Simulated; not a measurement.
# What other settings do to the phonons of Ag(111) slab, 3 layers

Aim: a phonon run on Ag(111) slab, 3 layers at the usual settings, then tests of other inputs against it.

Calculated with an electronic-structure code; DFT PBEsol, scalar-relativistic, plane waves, PAW; PAW set soft_1.

**1. Starting point**

The cell holds 3 atoms: 3 Ag. Its edges and angles: a = 2.826 Å, b = 2.826 Å, c = 33.222 Å, α = 90.0°, β = 90.0°, γ = 120.0°. It derives from Ag. Vacuum lies along c.

**2. Zone-centre response**

The cell comes from relaxations at this level that are not shown. The zone centre comes first: it holds the modes that light can see, as far as symmetry allows. No field response is asked, since the mesh shows no gap.

input.yaml reads:

```yaml
crystal:
  lattice:
    - [2.8264996335, 0.0, 0.0]
    - [-1.4132498167, 2.4478204864, 0.0]
    - [0.0, 0.0, 33.22234776]
  atoms:
    - { symbol: Ag, position: [0.0, 0.0, 0.1958244008] }
    - { symbol: Ag, position: [0.3333333333, 0.6666666667, 0.2665552135] }
    - { symbol: Ag, position: [0.6666666667, 0.3333333333, 0.3372860262] }
  periodic: [true, true, false]
kpoints:
  mp_grid: { grid: [18, 18, 1] }
hamiltonian:
  xc: pbesol
  pseudopotentials: { kind: paw, paw: { folder: soft_1 }, xc_functional: pbe }
scf:
  occupations: { method: methfessel_paxton, width: 0.2 }
output:
  eigenvalues: true
phonons:
  method: dfpt
```

Launch:

```console
> dft run input.yaml --threads 4 --pin off --max-ram 16384MiB --backend cpu --events-out ev --progress --plain --runs-dir out
```

Numbers of over 12 decimals in the logs are rounded to 6 here.

Log:

```text
Warning: crystal.symmetry: narrowed to the stabiliser of the run's FFT grids — unitary ops 12 → 6. A phonons.method: dfpt run fills in the rows of the dynamical matrix that it does not solve by its symmetry operations, which is exact only for operations that map its FFT grids onto themselves: filled in by any other, the frequencies could depend on the order in which like atoms are typed, or, by more than the grids' own error, on where the crystal sits among the grids' points. Excluded: 6 operations. The run can therefore solve more perturbations, solve them on more k-points, or both, and cost more. [rest of the remark cut]
Engine: dft, aarch64-unknown-linux-gnu
Pseudopotentials: kind: paw
Pseudopotential: Ag, paw, valence charge 19, recommended cutoff 420 eV (normal), soft_1/Ag.paw
Functional definition: PBEsol
  exchange = pbesol_x
  correlation = pbesol_c
Crystal: 3 atoms, lattice volume = 229.858 Å³
Basis set: ecut = 420 eV, 4539 PW (Γ), exchange–correlation on 40×40×450 points (8 copies of the dense FFT grid, shifted against one another)
Bands: 35, of which v1, the nominal top of the filled ones, is band 29 counted from 1 (28 counted from 0)
Symmetry: 12 space group operations
k-points: 91 of 324 (irreducible under 2 space group operations, time reversal used)
Non-local potential: Ag, projectors of the file, l = 0: 3, l = 1: 2, l = 2: 2, l = 3: 1
PAW form: soft (Blöchl's): semilocal exchange-correlation on the pseudo side does not see the compensation charge
PAW frozen core: Ag, regenerated for the run's functional, and the local potential with it (the file was generated under x = pbe(κ = 0.804, μ = 0.219515), c = pbe(β = 0.066725))
PAW one-centre angular grid: Ag, 590 points (default); XC on 64 Gauss nodes
Initial density: superposition of atomic densities (neutral atoms: chi_scale 0, normalization atom)
Initial wavefunctions: pseudopotential atomic-orbital guess
Functional: x = pbesol(κ = 0.804, μ = 0.123457), c = pbesol(β = 0.046)
SCF iter   1: F=—  HF=-22566.862160 eV  |F-HF|=—  |Δ(HF+E_count)|=         —  Δρ=3.53e-2  dr2=3.10e0  ethr=3.10e-3  ⟨swp⟩=14.8  Hψ=23336  notcnv=0
preconditioner: auto → LDOS  [metal: Δε(μ)=0.030 eV  Ē_g=9.091 eV  σ=0.200 eV  W_gap=0.13  n_scr=22 (ndim 8)  ℏωp=14.1 eV  f_vac=0.743  D(μ)=2.53/eV (n_scr^D=14)  β→1.0]
SCF iter   2: F=—  HF=-22566.869774 eV  |F-HF|=—  |Δ(HF+E_count)|=   7.61e-3  S|Δr|=    0.00e0  Δρ=4.17e-2  dr2=3.01e0  ethr=3.10e-3  ⟨swp⟩=3.0  Hψ=8599  notcnv=0  defer=135
SCF iter   3: F=—  HF=-22565.989018 eV  |F-HF|=—  |Δ(HF+E_count)|=   8.81e-1  S|Δr|=    0.00e0  Δρ=2.82e-3  dr2=1.03e-2  ethr=3.10e-3  ⟨swp⟩=3.0  Hψ=8154  notcnv=0  defer=130
SCF iter   4: F=—  HF=-22566.005050 eV  |F-HF|=—  |Δ(HF+E_count)|=   1.60e-2  S|Δr|=    0.00e0  Δρ=1.07e-3  dr2=9.88e-4  ethr=1.80e-5  ⟨swp⟩=3.4  Hψ=7575  notcnv=0  defer=130
SCF iter   5: F=—  HF=-22566.005244 eV  |F-HF|=—  |Δ(HF+E_count)|=   1.94e-4  S|Δr|=    0.00e0  Δρ=1.85e-4  dr2=5.82e-5  ethr=1.73e-6  ⟨swp⟩=2.9  Hψ=6925  notcnv=0  defer=130
SCF iter   6: F=—  HF=-22566.005266 eV  |F-HF|=—  |Δ(HF+E_count)|=   2.21e-5  S|Δr|=    0.00e0  Δρ=1.14e-4  dr2=2.36e-5  ethr=1.02e-7  ⟨swp⟩=3.6  Hψ=7616  notcnv=0  defer=130
SCF iter   7: F=—  HF=-22566.005258 eV  |F-HF|=—  |Δ(HF+E_count)|=   7.98e-6  S|Δr|=    0.00e0  Δρ=2.69e-5  dr2=6.65e-7  ethr=4.14e-8  ⟨swp⟩=2.9  Hψ=6493  notcnv=0  defer=130
SCF iter   8: F=—  HF=-22566.005255 eV  |F-HF|=—  |Δ(HF+E_count)|=   2.42e-6  S|Δr|=    0.00e0  Δρ=1.20e-5  dr2=5.26e-7  ethr=1.17e-9  ⟨swp⟩=3.8  Hψ=8037  notcnv=0  defer=127
SCF iter   9: F=—  HF=-22566.005256 eV  |F-HF|=—  |Δ(HF+E_count)|=   2.49e-8  S|Δr|=    0.00e0  Δρ=2.84e-6  dr2=1.41e-8  ethr=9.23e-10  ⟨swp⟩=2.8  Hψ=5393  notcnv=0  defer=127
SCF iter  10: F=—  HF=-22566.005256 eV  |F-HF|=—  |Δ(HF+E_count)|=   1.49e-8  S|Δr|=    0.00e0  Δρ=5.49e-7  dr2=5.97e-10  ethr=2.48e-11  ⟨swp⟩=3.4  Hψ=6923  notcnv=0  defer=127
SCF iter  11: F=—  HF=-22566.005256 eV  |F-HF|=—  |Δ(HF+E_count)|=   4.91e-9  S|Δr|=    0.00e0  Δρ=3.14e-7  dr2=8.11e-11  ethr=1.05e-12  ⟨swp⟩=3.8  Hψ=8054  notcnv=0  defer=127
SCF iter  12: F=-22566.005256 eV  HF=-22566.005256 eV  |F-HF|=8.73e-11  |Δ(HF+E_count)|=  4.98e-10  S|Δr|=    0.00e0  Δρ=2.83e-8  dr2=1.88e-12  ethr=1.00e-12  ⟨swp⟩=21.0  Hψ=26297  notcnv=0
SCF 1 converged in 12 iterations: F = -22566.005256 eV  dr2 = 1.88e-12
  greatest PAW one-centre occupation: 1.001 electrons in one spin orbital (limit 2), on the Ag atom at site 1 (counted from 0), in its partial waves of l = 0
DFPT response loops at Γ: preconditioner auto → none (partly filled bands, converged f_vac=0.744); β = 0.50; Broyden in place of MSR1
SCF converged after 12 iterations
Stability not checked: this state was not tested for a lower state beside it, because cold or Methfessel-Paxton smearing, or corrected tetrahedra, fill the levels in a way that the test cannot read (fill_not_monotonic; see scf.lower_state_search)
Free energy (F): -22566.005256 eV
Harris-Foulkes:  -22566.005256 eV  (|F-HF|=8.73e-11)
Internal energy: -22565.997732 eV  (E = F + TS)
E sigma→0 (E₀):  -22566.003375 eV
Entropy (-TS):   -0.007523 eV (-2.508 meV/atom)
Fermi energy:    -4.600342 eV
--- Per-component energies (eV) ---
  E_band       = -1951.437982
  E_kinetic    = 1403.750736
  E_local      = -263351.428681  (includes V_loc(G=0)·N_el)
  E_nonlocal   = 104.335903
  E_hartree    = 130997.435287
  E_xc         = -473.177620
  E_vxc        = -601.277296  (∫ρ·V_xc dr)
  E_paw        = -11664.612699  (= ΣΔE_a)
  E_vpaw       = -1501.689985  (= ΣTr[D̂ρ^β])
  E_aug_tail   = 0.001064  (compensation charges beyond the density's cutoff)
  E_ewald      = 120416.730057
  E_core_change = 0.968220  (= ΣΔE_core)
  E_smearing   = -0.007523  (= −TS)
  E_closure    = 0.000000  (closes the sum)
  Σ components = -22566.005256   (vs F -22566.005256, Δ=0.00e0)
--- Band table (eV; the first three rows and the last of 91) ---
  k-point 0: bands = [... 25 lower, -7.9880, -7.9880, -7.6482, -7.6482, -6.1690, -4.4791, -0.3901 (-0.3978°), -0.0904 (-0.1307°), ... 2 higher]
  k-point 1: bands = [... 25 lower, -8.0603, -7.9899, -7.6991, -7.6468, -6.0427, -4.2852, -0.3222 (-0.3295°), -0.0105 (-0.0513°), ... 2 higher]
  k-point 2: bands = [... 25 lower, -8.2196, -7.9993, -7.7166, -7.6429, -5.7169, -3.7712, -0.1186 (-0.1249°), 0.2291 (0.1867°), ... 2 higher]
  k-point 90: bands = [... 25 lower, -7.6325, -7.4315, -4.6890, -3.4089, -1.1667, 1.4389, 1.8741, 2.7064, ... 2 higher]
  ° read free of the cell's end (the report's vacuum.weakly_bound_levels)
--- Phonons (Γ-DFPT): 6 representative perturbations + reference, on 91 of 324 k-points (Σ response iterations 23) ---
  ASR residual: 7.551e-5 → 0.000e0 eV/Å²; symmetrization residual: 7.386e-5 eV/Å²
  The last average, over the group as it would stand without the narrowing to the FFT grids, took up to 6.714e-6 eV/Å² of the zone centre's force constants
  ASR residual per site (eV/Å²): 4.90e-5 7.55e-5 1.22e-5
  Γ frequencies (cm⁻¹): 0.00 0.00 0.00 36.60 36.60 65.82 65.82 90.12 155.79
  non-analytic LO–TO correction: not included (Born effective charges unavailable; polar crystals: no LO–TO splitting at Γ)
```

Elapsed: 2.3 min, on 4 threads of Arm Neoverse V1, shared host; peak memory 1.9 GiB.

In the SCF lines HF is the Harris–Foulkes energy and dr2 the Hartree energy of the density residual, in eV; the loop may stop once dr2 is under the threshold and the program's other checks hold. Hψ counts applications of the Hamiltonian.

This step gave:

| Property | Result |
| --- | --- |
| gap on the k-mesh | 0 eV |
| sum-rule residual before enforcement | 7.55e-5 eV/Å² |
| point group | -3m |
| area per atom | 2.306 Å² |
| highest optical mode at the zone centre (no LO-TO term) | 155.8 cm⁻¹ |
| lowest optical zone-centre mode | 36.6 cm⁻¹ |

Patterns of degenerate modes are one choice out of their space. Modes at Γ:

| mode | frequency (cm⁻¹) | symmetry |
| --- | --- | --- |
| 1 | 0.0 | acoustic |
| 2 | 0.0 | acoustic |
| 3 | 0.0 | acoustic |
| 4 | 36.6 | Eg |
| 5 | 36.6 | Eg |
| 6 | 65.8 | Eu |
| 7 | 65.8 | Eu |
| 8 | 90.1 | A1g |
| 9 | 155.8 | A2u |

Displacements in mode 5 (36.6 cm⁻¹), the largest set to 1:
```
Ag1 -1.00  0.14  0.00
Ag2  0.00  0.00  0.00
Ag3  1.00 -0.14  0.00
```

Displacements in mode 8 (90.1 cm⁻¹), the largest set to 1:
```
Ag1  0.00  0.00 -1.00
Ag2  0.00  0.00  0.00
Ag3  0.00  0.00  1.00
```

Before it was imposed, the acoustic sum rule was missed by 7.6e-5 eV/Å². Small misses are needed for a sound result but don't prove that mesh and cutoff are converged. The lowest optical mode is real, 36.6 cm⁻¹.

**3. The dispersion**

Stability and thermal properties need the whole zone. Linear response on a 6×6×1 q mesh gives force constants as far as a supercell of that size would.

input.yaml, as its differences from that of step 2:

```diff
@@ -21 +21,10 @@
   method: dfpt
+  qmesh: [6, 6, 1]
+  temperatures: { t_max: 1000, t_step: 50 }
+  qpath:
+    path:
+      - [0.0, 0.0, 0.0]
+      - [0.5, 0.0, 0.0]
+      - [0.33333333, 0.33333333, 0.0]
+      - [0.0, 0.0, 0.0]
+    npoints: 10
```

Log:

```text
[...]
Crystal: 3 atoms, lattice volume = 229.858 Å³
Basis set: ecut = 420 eV, 4539 PW (Γ), exchange–correlation on 40×40×450 points (8 copies of the dense FFT grid, shifted against one another)
Bands: 35, of which v1, the nominal top of the filled ones, is band 29 counted from 1 (28 counted from 0)
Symmetry: 12 space group operations
k-points: 37 of 324 (irreducible under 6 space group operations, time reversal used)
[...]
SCF iter   1: F=—  HF=-22566.861789 eV  |F-HF|=—  |Δ(HF+E_count)|=         —  Δρ=3.53e-2  dr2=3.09e0  ethr=3.10e-3  ⟨swp⟩=14.5  Hψ=9335  notcnv=0
[...]
SCF iter  12: F=-22566.005256 eV  HF=-22566.005256 eV  |F-HF|=5.46e-11  |Δ(HF+E_count)|=  5.13e-10  S|Δr|=    0.00e0  Δρ=2.92e-8  dr2=2.39e-12  ethr=1.00e-12  ⟨swp⟩=21.5  Hψ=10285  notcnv=0
SCF 1 converged in 12 iterations: F = -22566.005256 eV  dr2 = 2.39e-12
[...]
phonons: the bands overlap, so this run is a metal and interpolates without the dipole-dipole term. If the crystal is really an insulator or semiconductor, its LO-TO splitting is missing
NSCF: frozen V_eff on 37 k-points
[...]
DFPT response loops at q = (0, 0, 0) (fractional): preconditioner auto → none (partly filled bands, converged f_vac=0.744); β = 0.50; Broyden in place of MSR1
[...]
SCF converged after 12 iterations
[...]
Free energy (F): -22566.005256 eV
[...]
Internal energy: -22565.997732 eV  (E = F + TS)
E sigma→0 (E₀):  -22566.003375 eV
Entropy (-TS):   -0.007523 eV (-2.508 meV/atom)
Fermi energy:    -4.600343 eV
[...]
--- Band table (eV; the first three rows and the last of 37) ---
  k-point 0: bands = [... 25 lower, -7.9880, -7.9880, -7.6482, -7.6482, -6.1690, -4.4791, -0.3901 (-0.3978°), -0.0904 (-0.1307°), ... 2 higher]
  k-point 1: bands = [... 25 lower, -8.0603, -7.9899, -7.6991, -7.6468, -6.0427, -4.2852, -0.3222 (-0.3295°), -0.0105 (-0.0513°), ... 2 higher]
  k-point 2: bands = [... 25 lower, -8.2196, -7.9993, -7.7166, -7.6429, -5.7169, -3.7712, -0.1186 (-0.1249°), 0.2291 (0.1867°), ... 2 higher]
  k-point 36: bands = [... 25 lower, -7.8270, -7.7074, -0.7435, -0.7435, -0.5551, 0.2688, 1.2194, 1.2194, ... 2 higher]
  ° read free of the cell's end (the report's vacuum.weakly_bound_levels)
--- Phonons (Γ-DFPT): 6 representative perturbations + reference (Σ response iterations 21) ---
  ASR residual: 9.214e-5 → 0.000e0 eV/Å²; symmetrization residual: 1.006e-5 eV/Å²
[...]
ASR residual per site (eV/Å²): 6.19e-5 9.21e-5 6.00e-5
  Γ frequencies (cm⁻¹): 0.00 0.00 0.00 36.60 36.60 65.82 65.82 90.12 155.79
--- Phonons (arbitrary-q DFPT): 7 irreducible q on the 6×6×1 mesh ---
  q = [0.0000, 0.0000, 0.0000] (star 1, of the zone-centre solve; hermiticity 3.13e-6, symmetrization 6.60e-11, taken by the last average 6.22e-7): -0.00 -0.00 0.00 36.60 36.60 65.82 65.82 90.12 155.79
  q = [0.0000, 0.1667, 0.0000] (star 6, 9 solved perturbations on 171 of 324 k-point pairs; hermiticity 6.72e-6, symmetrization 1.47e-9, taken by the last average 9.67e-7): 25.41 42.15 57.90 70.76 77.96 87.26 95.84 113.88 151.58
[...]
q = [0.1667, 0.1667, 0.0000] (star 6, 6 solved perturbations in 1485 linear systems a pass and spin channel, the states on 324 of 324 k-point pairs; hermiticity 2.38e-6, symmetrization 3.60e-10, taken by the last average 1.04e-6): 47.07 77.95 82.58 88.63 96.69 119.11 131.78 148.11 152.37
[...]
sum rule: each row above includes the acoustic sum rule's correction from the zone centre's row sums; it moved no ω² by more than (0.48 cm⁻¹)²
  mesh force constants: q→R imaginary residual 1.48e-18; ASR residual 9.214e-5 → 0.000e0 eV/Å²; symmetrization residual 7.994e-15 eV/Å²
  interpolated dispersion: 31 rows × 9 modes
  density of states and harmonic sums: on the 30×30×1 q-mesh, interpolated from the force constants of a 6×6×1 supercell (no non-analytic term)
  largest difference from the sums on the solved wave vectors: F 2.89e-2 eV, S 3.58e-5 and C_V 6.89e-6 eV/K
  zero-point energy: 0.060510 eV/cell   skipped modes (ω ≤ 0): 3   left out of the sums: 3.70e-4 of the cell's modes: C_V's classical limit lies that fraction below 3 k_B per atom; for a crystal, a wire or a layer, F and S can be off by more, and a phonons.interpolated_qmesh denser along its periods is the remedy for the sampling
```

The job ended after 33 min (4 threads; peak memory 4.4 GiB).

This step gave:

```yaml
sum_rule_residual_before_enforcement: 9.21e-5 eV/Å²
lowest_frequency_on_the_path: 0 cm⁻¹
highest_frequency_on_the_path_or_at_a_solved_wavevector: 184.8 cm⁻¹
mean_frequency: 108.5 cm⁻¹
lowest_mode_on_the_q_mesh_acoustic_modes_at_gamma_apart: 25.41 cm⁻¹
zero_point_energy_per_atom: 20.17 meV
heat_capacity_at_300_k: 24.31 J/(mol atoms K)
vibrational_entropy_at_300_k: 43.67 J/(mol atoms K)
```

Frequencies (cm⁻¹) solved at each irreducible wavevector; negative means imaginary. Frequencies by wavevector, by row:

| q in reciprocal lattice units | star | mode 1 | mode 2 | mode 3 | mode 4 | mode 5 | mode 6 | mode 7 | mode 8 | mode 9 |
| --- | --- | --- | --- | --- | --- | --- | --- | --- | --- | --- |
| 0 0 0 | 1 | 0 | 0 | 0 | 36.6 | 36.6 | 65.8 | 65.8 | 90.1 | 155.8 |
| 0 0.1667 0 | 6 | 25.4 | 42.1 | 57.9 | 70.8 | 78 | 87.3 | 95.8 | 113.9 | 151.6 |
| 0 0.3333 0 | 6 | 54.7 | 74.3 | 82.9 | 86 | 99.8 | 116.8 | 147.8 | 159 | 163.6 |
| 0 -0.5 0 | 3 | 70.6 | 86.7 | 88.3 | 97.1 | 109.8 | 113.6 | 167.5 | 172.9 | 184.8 |
| 0.1667 0.1667 0 | 6 | 47.1 | 78 | 82.6 | 88.6 | 96.7 | 119.1 | 131.8 | 148.1 | 152.4 |
| 0.1667 0.3333 0 | 12 | 70 | 83.5 | 103.1 | 107.1 | 116 | 126.5 | 155.9 | 163.1 | 173.3 |
| 0.3333 0.3333 0 | 2 | 83.6 | 83.6 | 99.3 | 136.8 | 136.8 | 139 | 149.9 | 157.1 | 157.1 |

Symmetry leaves 7 wavevectors to solve. The lowest mode among them, the acoustic zeros apart, lies at q = (0, 0.167, 0) and is real, 25.4 cm⁻¹.

**4. Test: SCF threshold 1e-05 eV**

The change under test: SCF threshold 1e-05 eV. Left out, the threshold of a response run is 1e-10 eV or tighter, since second derivatives need a tighter ground state than energies do; the typed value is looser. Against the base run the input also has a 2×2×1 q mesh and a cap on SCF iterations.

input.yaml, as its differences from that of step 3:

```diff
@@ -17,2 +17,4 @@
   occupations: { method: methfessel_paxton, width: 0.2 }
+  max_iter: 70
+  convergence: { dr2_threshold: 1.0e-05 }
 output:
@@ -21,3 +23,3 @@
   method: dfpt
-  qmesh: [6, 6, 1]
+  qmesh: [2, 2, 1]
   temperatures: { t_max: 1000, t_step: 50 }
```

Log:

```text
[...]
Crystal: 3 atoms, lattice volume = 229.858 Å³
Basis set: ecut = 420 eV, 4539 PW (Γ), exchange–correlation on 40×40×450 points (8 copies of the dense FFT grid, shifted against one another)
Bands: 35, of which v1, the nominal top of the filled ones, is band 29 counted from 1 (28 counted from 0)
Symmetry: 12 space group operations
k-points: 37 of 324 (irreducible under 6 space group operations, time reversal used)
[...]
SCF iter   1: F=—  HF=-22566.861789 eV  |F-HF|=—  |Δ(HF+E_count)|=         —  Δρ=3.53e-2  dr2=3.09e0  ethr=3.10e-3  ⟨swp⟩=14.5  Hψ=9335  notcnv=0
[...]
SCF iter   8: F=-22566.005255 eV  HF=-22566.005255 eV  |F-HF|=2.91e-7  |Δ(HF+E_count)|=   8.90e-7  S|Δr|=    0.00e0  Δρ=1.17e-5  dr2=5.45e-7  ethr=1.14e-9  ⟨swp⟩=17.0  Hψ=12963  notcnv=0
SCF 1 converged in 8 iterations: F = -22566.005255 eV  dr2 = 5.45e-7
[...]
SCF converged after 8 iterations
[...]
an eigenvalue changed by more than its tolerance at an iteration that met the thresholds in force, so the SCF went on 1 time: the last check found none over its tolerance
Free energy (F): -22566.005255 eV
[...]
Internal energy: -22565.997737 eV  (E = F + TS)
E sigma→0 (E₀):  -22566.003376 eV
Entropy (-TS):   -0.007518 eV (-2.506 meV/atom)
Fermi energy:    -4.601102 eV
[...]
--- Band table (eV; the first three rows and the last of 37) ---
  k-point 0: bands = [... 25 lower, -7.9889, -7.9889, -7.6491, -7.6491, -6.1695, -4.4797, -0.3896 (-0.3973°), -0.0893 (-0.1302°), ... 2 higher]
  k-point 1: bands = [... 25 lower, -8.0613, -7.9908, -7.6999, -7.6476, -6.0432, -4.2858, -0.3216 (-0.3290°), -0.0094 (-0.0509°), ... 2 higher]
  k-point 2: bands = [... 25 lower, -8.2205, -8.0003, -7.7174, -7.6437, -5.7174, -3.7718, -0.1181 (-0.1244°), 0.2302 (0.1872°), ... 2 higher]
  k-point 36: bands = [... 25 lower, -7.8279, -7.7081, -0.7444, -0.7444, -0.5559, 0.2681, 1.2187, 1.2187, ... 2 higher]
  ° read free of the cell's end (the report's vacuum.weakly_bound_levels)
[...]
ASR residual: 2.707e-3 → 0.000e0 eV/Å²; symmetrization residual: 2.675e-7 eV/Å²
[...]
ASR residual per site (eV/Å²): 2.71e-3 2.63e-3 2.71e-3
  Γ frequencies (cm⁻¹): 0.00 0.00 0.00 36.60 36.60 65.82 65.82 90.13 155.78
--- Phonons (arbitrary-q DFPT): 2 irreducible q on the 2×2×1 mesh ---
[...]
interpolated dispersion: 31 rows × 9 modes
[...]
zero-point energy: 0.060794 eV/cell   skipped modes (ω ≤ 0): 6, of them read as no rigid motion or as one in doubt: 3 (2.663e-2 modes/cell left out, lowest -6.58 cm⁻¹)   left out of the sums: 3.45e-3 of the cell's modes: C_V's classical limit lies that fraction below 3 k_B per atom; for a crystal, a wire or a layer, F and S can be off by more, and a phonons.interpolated_qmesh denser along its periods is the remedy for the sampling
```

The job ended after 5.1 min (4 threads; peak memory 1.8 GiB).

This step gave:

```
sum-rule residual before enforcement                  : 0.002707 eV/Å²
lowest frequency on the path                          : -7.161 cm⁻¹
lowest mode on the q mesh (acoustic modes at Γ apart) : 36.6 cm⁻¹
```

Frequencies (cm⁻¹) solved at each irreducible wavevector; negative means imaginary. Frequencies by wavevector, by row:

| q in reciprocal lattice units | star | mode 1 | mode 2 | mode 3 | mode 4 | mode 5 | mode 6 | mode 7 | mode 8 | mode 9 |
| --- | --- | --- | --- | --- | --- | --- | --- | --- | --- | --- |
| 0 0 0 | 1 | 0 | 0 | 0 | 36.6 | 36.6 | 65.8 | 65.8 | 90.1 | 155.8 |
| 0 -0.5 0 | 3 | 70.6 | 86.7 | 88.3 | 97.1 | 109.8 | 113.6 | 167.5 | 172.9 | 184.8 |

[end of part 1 of 2]

[Logs are printed without paths, hosts, clocks, repeated set-up lines and the standing remarks that a program may print on its own settings, such as how far it seeks lower states.]

[Hosts, paths, dates, database ids (printed as entryN), source tags and the programs' standing remarks are cut or masked in the printed files.]
